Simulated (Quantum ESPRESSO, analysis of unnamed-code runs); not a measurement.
## Si (Fd-3m):C_Si (0), modes by finite differences (Quantum ESPRESSO)

Aim: the highest vibrational modes at C_Si in Si (Fd-3m), charge 0, from forces under small displacements. Model: a cell of 64 host atoms with 1 Si taken out and 1 C put in.

Calculated with Quantum ESPRESSO 7.5; Quantum ESPRESSO plane-wave DFT, LDA, GBRV 1.5 LDA potentials; relaxation and finite-displacement force constants of a defect supercell.

## (1) The structure

The cell holds 64 atoms: 63 Si and 1 C. Its edges and angles: a = 10.801 Å, b = 10.801 Å, c = 10.801 Å, α = 90.0°, β = 90.0°, γ = 90.0°. It derives from Si. Nearest the centre at fractional (0.500, 0.500, 0.500): C57 at 0.01 Å, Si61 at 2.34 Å, Si16 at 2.35 Å, Si23 at 2.35 Å, Si38 at 2.35 Å, Si58 at 3.81 Å, Si12 at 3.82 Å, Si60 at 3.82 Å.

The host's cell was relaxed beforehand at this level; the supercell's shortest repeat is 10.8 Å, and it is sampled at the zone centre.

## (2) Relaxation

Harmonic modes want a structure without forces; the start is slightly displaced and has no symmetry.

The input, pw.in:

```
&CONTROL
  calculation = 'relax'
  prefix = 'pwscf'
  outdir = './tmp'
  pseudo_dir = './pseudo'
  tprnfor = .true.
  disk_io = 'low'
  nstep = 90
  forc_conv_thr = 0.00047
  etot_conv_thr = 0.0001
/
&SYSTEM
  ibrav = 0
  nat = 64
  ntyp = 2
  ecutwfc = 45
  ecutrho = 360
  nbnd = 136
  occupations = 'smearing'
  smearing = 'fd'
  degauss = 0.00073499
  nosym = .true.
/
&ELECTRONS
  conv_thr = 6d-08
  electron_maxstep = 100
  mixing_beta = 0.5
/
&IONS
  ion_dynamics = 'bfgs'
/
ATOMIC_SPECIES
Si    28.0850 si_lda_v1.uspp.F.UPF
C     12.0110 c_lda_v1.2.uspp.F.UPF
CELL_PARAMETERS angstrom
  10.8007774905    0.0000000000    0.0000000000
   0.0000000000   10.8007774905    0.0000000000
   0.0000000000    0.0000000000   10.8007774905
ATOMIC_POSITIONS angstrom
Si     0.0000184523    0.0044811831   -0.0041120678
Si    -0.0133588776    2.6933743108    2.6853196743
Si     2.7010965267    0.0201032287    2.6928112748
Si     2.6908872491    2.7075420034    0.0053533051
Si     1.3516784000    1.3361401656    1.3496584090
Si     1.3605267342    4.0301283407    4.0434273225
Si     4.0217732178    1.3307541202    4.0226655334
Si     4.0467651920    4.0312798617    1.3541661517
Si     0.0023512663   -0.0028039642    5.3626373496
Si    -0.0080803934    2.6994668584    8.1022827526
Si     2.6772423361   -0.0071662991    8.0859053317
Si     2.6880618140    2.7161078520    5.3882757251
Si     1.3496093607    1.3633630343    6.7417319250
Si     1.3484216571    4.0519485211    9.4516370308
Si     4.0319157215    1.3512392898    9.4710626555
Si     4.0270843887    4.0631822992    6.7522762419
Si    -0.0096220559    5.4303949934    0.0114338957
Si    -0.0179893335    8.1017008613    2.7088447164
Si     2.6973626407    5.4106323992    2.6991966128
Si     2.7102030860    8.1221609567   -0.0101349338
Si     1.3531442655    6.7435363179    1.3520062125
Si     1.3322892684    9.4419907802    4.0473486193
Si     4.0637730170    6.7676642616    4.0304386420
Si     4.0383719234    9.4603838555    1.3202108895
Si    -0.0069475480    5.3989294413    5.4192439699
Si     0.0103410585    8.0956749165    8.0950544794
Si     2.6964414416    5.4232416862    8.0941627437
Si     2.6956391668    8.1058719539    5.3985771886
Si     1.3471379229    6.7337749244    6.7503131095
Si     1.3434434680    9.4681722208    9.4604766317
Si     4.0499294047    6.7605116469    9.4455822609
Si     4.0660734543    9.4505993107    6.7592366668
Si     5.3810253465    0.0052002007   -0.0253230618
Si     5.3698588111    2.6956272194    2.6866954585
Si     8.1030439098    0.0336713494    2.6877185249
Si     8.0912239640    2.7032754318    0.0073951994
Si     6.7478398405    1.3470082314    1.3606341306
Si     6.7582845461    4.0347864214    4.0491038391
Si     9.4512096069    1.3342799170    4.0541891454
Si     9.4378109570    4.0648725595    1.3529883750
Si     5.4017283425   -0.0088654253    5.3986095979
Si     5.3704225508    2.6832232606    8.1060257148
Si     8.0686546122    0.0126991278    8.0743916707
Si     8.1119341954    2.6875119171    5.4120736115
Si     6.7524501996    1.3270446622    6.7692231628
Si     6.7721115389    4.0493044853    9.4465715601
Si     9.4482822997    1.3354699015    9.4671591055
Si     9.4425369252    4.0495237027    6.7385864855
Si     5.3909976487    5.3812228680    0.0188560397
Si     5.3980774316    8.1150719421    2.7003942416
Si     8.0901670649    5.3954884663    2.6917909069
Si     8.1007025043    8.0949541152   -0.0044988257
Si     6.7298073113    6.7383832426    1.3749080495
Si     6.7404174333    9.4348688973    4.0553514539
Si     9.4717893871    6.7286755670    4.0471637312
Si     9.4411995158    9.4242650120    1.3611210869
C      5.4000370865    5.4014603729    5.3891040731
Si     5.4072105077    8.0924936576    8.0984395697
Si     8.0839592060    5.3821472038    8.1206160957
Si     8.0929765473    8.1049583232    5.3998818887
Si     6.7438687535    6.7428665170    6.7599371704
Si     6.7459579175    9.4484086494    9.4510136275
Si     9.4683279290    6.7606935962    9.4564193082
Si     9.4422267332    9.4299507733    6.7647288805
K_POINTS gamma
```

Started as:

```bash
$ OMP_NUM_THREADS=1 mpirun -n 4 pw.x -in pw.in > pw.out
```

Log:

```text
[shortened: banners, details of potentials and solvers, and blank lines are left out]
     gamma-point specific algorithms are used
     bravais-lattice index     =            0
     lattice parameter (alat)  =      20.4105  a.u.
     unit-cell volume          =    8502.7940 (a.u.)^3
     number of atoms/cell      =           64
     number of atomic types    =            2
     number of electrons       =       256.00
     number of Kohn-Sham states=          136
     kinetic-energy cutoff     =      45.0000  Ry
     charge density cutoff     =     360.0000  Ry
     scf convergence threshold =      6.0E-08
     mixing beta               =       0.5000
     number of iterations used =            8  plain     mixing
     energy convergence thresh.=      1.0E-04
     force convergence thresh. =      4.7E-04
     Exchange-correlation= SLA  PZ   NOGX NOGC
                           (   1   1   0   0   0   0   0)
     nstep                     =           90
     crystal axes: (cart. coord. in units of alat)
               a(1) = (   1.000000   0.000000   0.000000 )
               a(2) = (   0.000000   1.000000   0.000000 )
               a(3) = (   0.000000   0.000000   1.000000 )
     PseudoPot. # 1 for Si read from file:
     si_lda_v1.uspp.F.UPF
     Pseudo is Ultrasoft + core correction, Zval =  4.0
[...]
PseudoPot. # 2 for C  read from file:
     c_lda_v1.2.uspp.F.UPF
     Pseudo is Ultrasoft + core correction, Zval =  4.0
     atomic species   valence    mass     pseudopotential
     Si                4.00    28.08500     Si( 1.00)
     C                 4.00    12.01100     C ( 1.00)
     No symmetry found
     site n.     atom                  positions (alat units)
         1        Si     tau(   1) = (   0.0000017   0.0004149  -0.0003807  )
         2        Si     tau(   2) = (  -0.0012368   0.2493686   0.2486228  )
         3        Si     tau(   3) = (   0.2500835   0.0018613   0.2493164  )
         4        Si     tau(   4) = (   0.2491383   0.2506803   0.0004956  )
[...]
number of k points=     1  Fermi-Dirac smearing, width (Ry)=  0.0007
                       cart. coord. in units 2pi/alat
        k(    1) = (   0.0000000   0.0000000   0.0000000), wk =   2.0000000
     Dense  grid:   490422 G-vectors     FFT dimensions: ( 125, 125, 125)
     Smooth grid:   173486 G-vectors     FFT dimensions: (  90,  90,  90)
     starting charge     255.9620, renormalised to     256.0000
     Self-consistent Calculation
     iteration #  1     ecut=    45.00 Ry     beta= 0.50
     total energy              =    -617.33616144 Ry
     estimated scf accuracy    <       2.31689765 Ry
     iteration #  2     ecut=    45.00 Ry     beta= 0.50
     total energy              =    -617.24793565 Ry
     estimated scf accuracy    <       0.78819967 Ry
     iteration #  3     ecut=    45.00 Ry     beta= 0.50
     total energy              =    -617.29183330 Ry
     estimated scf accuracy    <       0.86819139 Ry
[...]
estimated scf accuracy    <       0.00000158 Ry
[... 107 further cycles ...]
     iteration #  5     ecut=    45.00 Ry     beta= 0.50
     total energy              =    -617.60606207 Ry
     estimated scf accuracy    <       0.00000002 Ry
     iteration #  6     ecut=    45.00 Ry     beta= 0.50
     total energy              =    -617.60606207 Ry
     estimated scf accuracy    <          1.5E-09 Ry
     iteration #  7     ecut=    45.00 Ry     beta= 0.50
     End of self-consistent calculation
          k = 0.0000 0.0000 0.0000 ( 21694 PWs)   bands (ev):
    -6.7116  -5.6808  -4.7724  -4.7723  -4.7723  -4.7338  -4.7337  -4.4433
    -3.8626  -3.8625  -3.8621  -3.7638  -3.7635  -3.7634  -3.7616  -3.7614
    -3.7612  -3.7475  -3.7473  -3.5467  -3.4843  -3.4842  -3.4839  -2.2602
    -1.7480  -1.7475  -1.7471  -1.6613  -1.6612  -1.5993  -1.5591  -1.5589
[...]
the Fermi energy is     6.3974 ev
!    total energy              =    -617.60606207 Ry
     estimated scf accuracy    <          2.7E-10 Ry
     smearing contrib. (-TS)   =      -0.00000000 Ry
     internal energy E=F+TS    =    -617.60606207 Ry
     The total energy is F=E-TS. E is the sum of the following terms:
     one-electron contribution =     156.28701715 Ry
     hartree contribution      =      40.11383351 Ry
     xc contribution           =    -275.51164177 Ry
     ewald contribution        =    -538.49527096 Ry
     convergence has been achieved in   7 iterations
     Forces acting on atoms (cartesian axes, Ry/au):
     atom    1 type  1   force =     0.00018296    0.00036065   -0.00017324
     atom    2 type  1   force =    -0.00001418   -0.00004794    0.00001467
     atom    3 type  1   force =     0.00035470    0.00013276    0.00022563
     atom    4 type  1   force =     0.00020345   -0.00006514   -0.00033546
[...]
Total force =     0.003403     Total SCF correction =     0.000029
     Energy error            =      2.5E-05 Ry
     Gradient error          =      6.2E-04 Ry/Bohr
     number of scf cycles    =  14
     number of bfgs steps    =  13
     energy             old  =    -617.6060365927 Ry
     energy             new  =    -617.6060620693 Ry
     CASE: energy            _new < energy            _old
     new trust radius        =       0.0029597253 bohr
     new conv_thr            =       0.0000000006 Ry
ATOMIC_POSITIONS (angstrom)
Si              -0.0069545846       -0.0056846858       -0.0003569770
Si              -0.0118571729        2.7030991529        2.7003595551
Si               2.6948822047       -0.0050810416        2.6984429341
Si               2.6931182943        2.7019806121       -0.0044099856
[...]
Self-consistent Calculation
     iteration #  1     ecut=    45.00 Ry     beta= 0.50
     total energy              =    -617.60608502 Ry
     estimated scf accuracy    <       0.00000744 Ry
     iteration #  2     ecut=    45.00 Ry     beta= 0.50
     total energy              =    -617.60608601 Ry
     estimated scf accuracy    <       0.00000276 Ry
     iteration #  3     ecut=    45.00 Ry     beta= 0.50
     total energy              =    -617.60608651 Ry
     estimated scf accuracy    <       0.00000047 Ry
[...]
estimated scf accuracy    <       0.00000010 Ry
     iteration #  5     ecut=    45.00 Ry     beta= 0.50
     total energy              =    -617.60608656 Ry
     estimated scf accuracy    <       0.00000001 Ry
     iteration #  6     ecut=    45.00 Ry     beta= 0.50
     total energy              =    -617.60608656 Ry
     estimated scf accuracy    <          2.6E-09 Ry
     iteration #  7     ecut=    45.00 Ry     beta= 0.50
     End of self-consistent calculation
          k = 0.0000 0.0000 0.0000 ( 21694 PWs)   bands (ev):
    -6.7112  -5.6809  -4.7722  -4.7721  -4.7720  -4.7354  -4.7353  -4.4409
    -3.8621  -3.8618  -3.8615  -3.7629  -3.7627  -3.7626  -3.7625  -3.7623
    -3.7622  -3.7495  -3.7494  -3.5460  -3.4839  -3.4839  -3.4837  -2.2600
    -1.7482  -1.7479  -1.7474  -1.6611  -1.6611  -1.5988  -1.5579  -1.5577
[...]
the Fermi energy is     6.3976 ev
!    total energy              =    -617.60608656 Ry
     estimated scf accuracy    <          3.5E-10 Ry
     smearing contrib. (-TS)   =      -0.00000000 Ry
     internal energy E=F+TS    =    -617.60608656 Ry
     The total energy is F=E-TS. E is the sum of the following terms:
     one-electron contribution =     156.28888677 Ry
     hartree contribution      =      40.11292647 Ry
     xc contribution           =    -275.51198386 Ry
     ewald contribution        =    -538.49591594 Ry
     convergence has been achieved in   7 iterations
     Forces acting on atoms (cartesian axes, Ry/au):
     atom    1 type  1   force =     0.00015206    0.00018751   -0.00002731
     atom    2 type  1   force =     0.00010863   -0.00032768   -0.00015010
     atom    3 type  1   force =    -0.00000320    0.00006621   -0.00001123
     atom    4 type  1   force =     0.00005958   -0.00026758   -0.00005196
[...]
Total force =     0.002230     Total SCF correction =     0.000029
     Energy error            =      2.4E-05 Ry
     Gradient error          =      4.1E-04 Ry/Bohr
     bfgs converged in  15 scf cycles and  14 bfgs steps
     (criteria: energy <  1.0E-04 Ry, force <  4.7E-04 Ry/Bohr)
     End of BFGS Geometry Optimization
     Final energy             =    -617.6060865586 Ry
Begin final coordinates
ATOMIC_POSITIONS (angstrom)
Si              -0.0069545846       -0.0056846858       -0.0003569770
Si              -0.0118571729        2.7030991529        2.7003595551
Si               2.6948822047       -0.0050810416        2.6984429341
Si               2.6931182943        2.7019806121       -0.0044099856
[...]
End final coordinates
   JOB DONE.
```

Run time: 12 min. Hardware: 4 MPI ranks of Arm Neoverse V1, shared host; peak memory 3.5 GiB.

Relaxation path:

```tsv
step	energy less that of the first step (eV)
0	0.0000
1	-0.6521
2	-1.1892
3	-1.7768
4	-2.1855
5	-2.2612
6	-2.3295
7	-2.3884
8	-2.4073
9	-2.4110
10	-2.4143
11	-2.4161
12	-2.4164
13	-2.4168
14	-2.4171
```

The atoms that moved most (Å):

```tsv
atom	dx	dy	dz	length
Si38	-0.209	0.207	0.197	0.354
Si23	0.180	-0.213	0.215	0.352
Si16	0.214	0.184	-0.200	0.346
Si61	-0.192	-0.190	-0.206	0.340
Si42	0.027	0.083	-0.073	0.114
Si44	-0.083	0.075	-0.005	0.112
Si34	0.018	0.066	0.080	0.105
Si59	-0.054	0.011	-0.085	0.101
```

First to last step the energy falls by 2.417 eV; the largest move, 0.35 Å, is that of Si38 and 1 other atom alike.

## (3) Displaced atoms

Forces at +u and −u give one row of force constants by a central difference; the threshold is tighter, since small differences of forces are read.

5 atoms, the light atom and those nearest to it (Si16, Si23, Si38, C57 and Si61) are moved by ±0.015 Å along x, y and z, one at a time: 30 runs. The first:

The input, pw.in:

```
&CONTROL
  calculation = 'scf'
  prefix = 'pwscf'
  outdir = './tmp'
  pseudo_dir = './pseudo'
  tprnfor = .true.
  disk_io = 'low'
/
&SYSTEM
  ibrav = 0
  nat = 64
  ntyp = 2
  ecutwfc = 45
  ecutrho = 360
  nbnd = 136
  occupations = 'smearing'
  smearing = 'fd'
  degauss = 0.00073499
  nosym = .true.
/
&ELECTRONS
  conv_thr = 1d-09
  electron_maxstep = 100
  mixing_beta = 0.5
  startingpot = 'file'
  startingwfc = 'file'
/
ATOMIC_SPECIES
Si    28.0850 si_lda_v1.uspp.F.UPF
C     12.0110 c_lda_v1.2.uspp.F.UPF
CELL_PARAMETERS angstrom
  10.8007774905    0.0000000000    0.0000000000
   0.0000000000   10.8007774905    0.0000000000
   0.0000000000    0.0000000000   10.8007774905
ATOMIC_POSITIONS angstrom
Si    -0.0069545846   -0.0056846858   -0.0003569770
Si    -0.0118571729    2.7030991529    2.7003595551
[... 13 atom lines left out ...]
Si     4.2560779491    4.2468918240    6.5520205355
[... 6 atom lines left out ...]
Si     4.2438557805    6.5551030352    4.2450524911
[... 14 atom lines left out ...]
Si     6.5497703124    4.2413717887    4.2461182352
[... 12 atom lines left out ...]
Si     8.0289740352    5.4027155714    2.7669645826
[... 5 atom lines left out ...]
C      5.3974705956    5.3992308399    5.3985963247
[... 3 atom lines left out ...]
Si     6.5517919838    6.5524360278    6.5537046018
[... 2 atom lines left out ...]
Si     9.4156247355    9.4194183226    6.7437024909
K_POINTS gamma
```

Log:

```text
[shortened: banners, details of potentials and solvers, and blank lines are left out]
[banner, memory and clock lines left out]
     gamma-point specific algorithms are used
     bravais-lattice index     =            0
     lattice parameter (alat)  =      20.4105  a.u.
     unit-cell volume          =    8502.7940 (a.u.)^3
     number of atoms/cell      =           64
     number of atomic types    =            2
     number of electrons       =       256.00
     number of Kohn-Sham states=          136
     kinetic-energy cutoff     =      45.0000  Ry
     charge density cutoff     =     360.0000  Ry
     scf convergence threshold =      1.0E-09
     mixing beta               =       0.5000
     number of iterations used =            8  plain     mixing
     Exchange-correlation= SLA  PZ   NOGX NOGC
                           (   1   1   0   0   0   0   0)
     crystal axes: (cart. coord. in units of alat)
               a(1) = (   1.000000   0.000000   0.000000 )
[...]
The initial density is read from file :
     ./tmp/pwscf.save/charge-density
     Self-consistent Calculation
     iteration #  1     ecut=    45.00 Ry     beta= 0.50
     total energy              =    -617.60478917 Ry
     estimated scf accuracy    <       0.00318436 Ry
     iteration #  2     ecut=    45.00 Ry     beta= 0.50
[...]
total energy              =    -617.60597931 Ry
     estimated scf accuracy    <          4.4E-09 Ry
     iteration # 11     ecut=    45.00 Ry     beta= 0.50
[...]
k = 0.0000 0.0000 0.0000 ( 21694 PWs)   bands (ev):
    -6.7281  -5.6826  -4.7733  -4.7719  -4.7697  -4.7355  -4.7348  -4.4415
[...]
the Fermi energy is     6.3974 ev
!    total energy              =    -617.60597931 Ry
     estimated scf accuracy    <          8.6E-10 Ry
[...]
convergence has been achieved in  11 iterations
     Forces acting on atoms (cartesian axes, Ry/au):
     atom    1 type  1   force =     0.00013273    0.00022892   -0.00006805
[...]
Total force =     0.009126     Total SCF correction =     0.000059
```

It took 58 s on 4 MPI ranks; peak memory 3.5 GiB.

Force on C57 when it is itself moved (eV/Å):

```tsv
move	Fx	Fy	Fz
−x	0.1930	-0.0010	0.0005
+x	-0.1988	-0.0011	0.0007
−y	-0.0028	0.1949	0.0007
+y	-0.0029	-0.1970	0.0005
−z	-0.0030	-0.0010	0.1964
+z	-0.0028	-0.0012	-0.1953
```

The 30 runs took 29 min together.

## (4) The modes

The force constants among the moved atoms are symmetrised, corrected on the diagonal by the sum over all atoms, weighted by the masses and diagonalised.

Frequencies (cm⁻¹): 252, 252, 252, 334, 334, 334, 360, 360, 361, 365, 365, 390, 589, 589, 589.

The highest, neighbours within 1.3 cm⁻¹ together:

```tsv
mode (cm⁻¹)	modes	mostly on	share
589	3	C57	0.82
390	1	4 Si atoms	1.00
365	2	4 Si atoms	1.00
360	3	4 Si atoms	1.00
334	3	4 Si atoms	1.00
```

With one mass changed (modes that lie mostly on that atom and can be followed):

```tsv
atom	new mass (u)	mode (cm⁻¹)	with the new mass (cm⁻¹)	old over new
C57	13.003	589	571	1.033
C57	13.003	589	571	1.033
C57	13.003	589	570	1.033
```

## (5) Summary of results

```yaml
atoms_displaced: 5
highest_modes: 589 (3 modes), 390, 365 (2 modes), 360 (3 modes) cm⁻¹
highest_mode_lies_on: C57, share 0.82
```

**Reading.** The highest mode lies at 589 cm⁻¹, with a share of 0.82 on C57. In the relaxed cell the nearest neighbours of C57 are Si16 at 2.00 Å, Si61 at 2.00 Å and Si38 at 2.00 Å. A mass of 13.00 u on C57 moves the 589 cm⁻¹ mode to 571 cm⁻¹, a ratio of 1.033 against 1.040 for the atom alone on a fixed wall. The host's spectrum isn't part of this session; modes inside it are discrete here only because the other atoms are held. The runs told in this session's steps took 41 min of wall time together, on 4 MPI ranks. Limits: harmonic modes at zero temperature, one cell at the zone centre, and LDA's own bond lengths, which move frequencies by a few per cent; hydrogen in a bridge or a short hydrogen bond is strongly anharmonic, and modes on the outer displaced atoms depend on the cut.

[Logs are printed without paths, hosts, clocks, repeated set-up lines and the standing remarks that a program may print on its own settings, such as how far it seeks lower states.]

[Hosts, paths, dates, database ids (printed as entryN), source tags and the programs' standing remarks are cut or masked in the printed files.]
